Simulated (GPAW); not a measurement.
```
A Pt chain with a Ni atom bridging one bond: relaxation, then transmission at se
1.0
     9.00000    0.00000    0.00000
     0.00000    9.00000    0.00000
     0.00000    0.00000   38.60000
Pt Ni
16 1
Direct
  0.50000 0.50000 0.03109
  0.50000 0.50000 0.09326
  0.50000 0.50000 0.15544
  0.50000 0.50000 0.21762
  0.50000 0.50000 0.27979
  0.50000 0.50000 0.34197
  0.50000 0.50000 0.40415
  0.39193 0.50000 0.46358
  0.39193 0.50000 0.53642
  0.50000 0.50000 0.59585
  0.50000 0.50000 0.65803
  0.50000 0.50000 0.72021
  0.50000 0.50000 0.78238
  0.50000 0.50000 0.84456
  0.50000 0.50000 0.90674
  0.50000 0.50000 0.96891
  0.59810 0.50000 0.50000
# method: GPAW LCAO, PAW setups; Landauer transmission from Green's functions with principal layers (ASE), zero bias (and 2 further levels or steps)
# program: GPAW 26.7.0
# settings of one run: DZP basis, PBE, grid spacing 0.18 Å, smearing width 0.1 eV, energies (-2, 2, 0.025) eV, broadening 0.0001 eV, 1×1×2 SCF mesh, 10 k-points along the leads, period 12 Å, temperature 300 K, bias (0.1, 0.2, 0.5, 1, 1.5, 2) V, collinear spin, starting moments on Ni, summing to 1 μB
# cost: 7 runs, 3 h in all on 1 thread of Arm Neoverse V1, shared host (the runs of this entry)
# notes: The leads kept an estimated spacing and the cell its length, so the junction may be under some tension or compression. The geometry comes from the orbital basis, which tends to overbind, and kept the symmetry of the start, so a structure of lower symmetry may lie lower. Spin-orbit coupling is left out, which matters for the heavy atoms here. The currents use the zero-bias T(E) throughout, which holds only while the bias is small against the distance to the nearest feature. One magnetic start was tried; another order may lie lower.
# conductance: 1.60 G₀
# transmission at the Fermi level, mean of the spins: 1.58
# thermopower: about 0 (under 1.5 μV/K)
```

[Logs are printed without paths, hosts, clocks, repeated set-up lines and the standing remarks that a program may print on its own settings, such as how far it seeks lower states.]

[Hosts, paths, dates, database ids (printed as entryN), source tags and the programs' standing remarks are cut or masked in the printed files.]
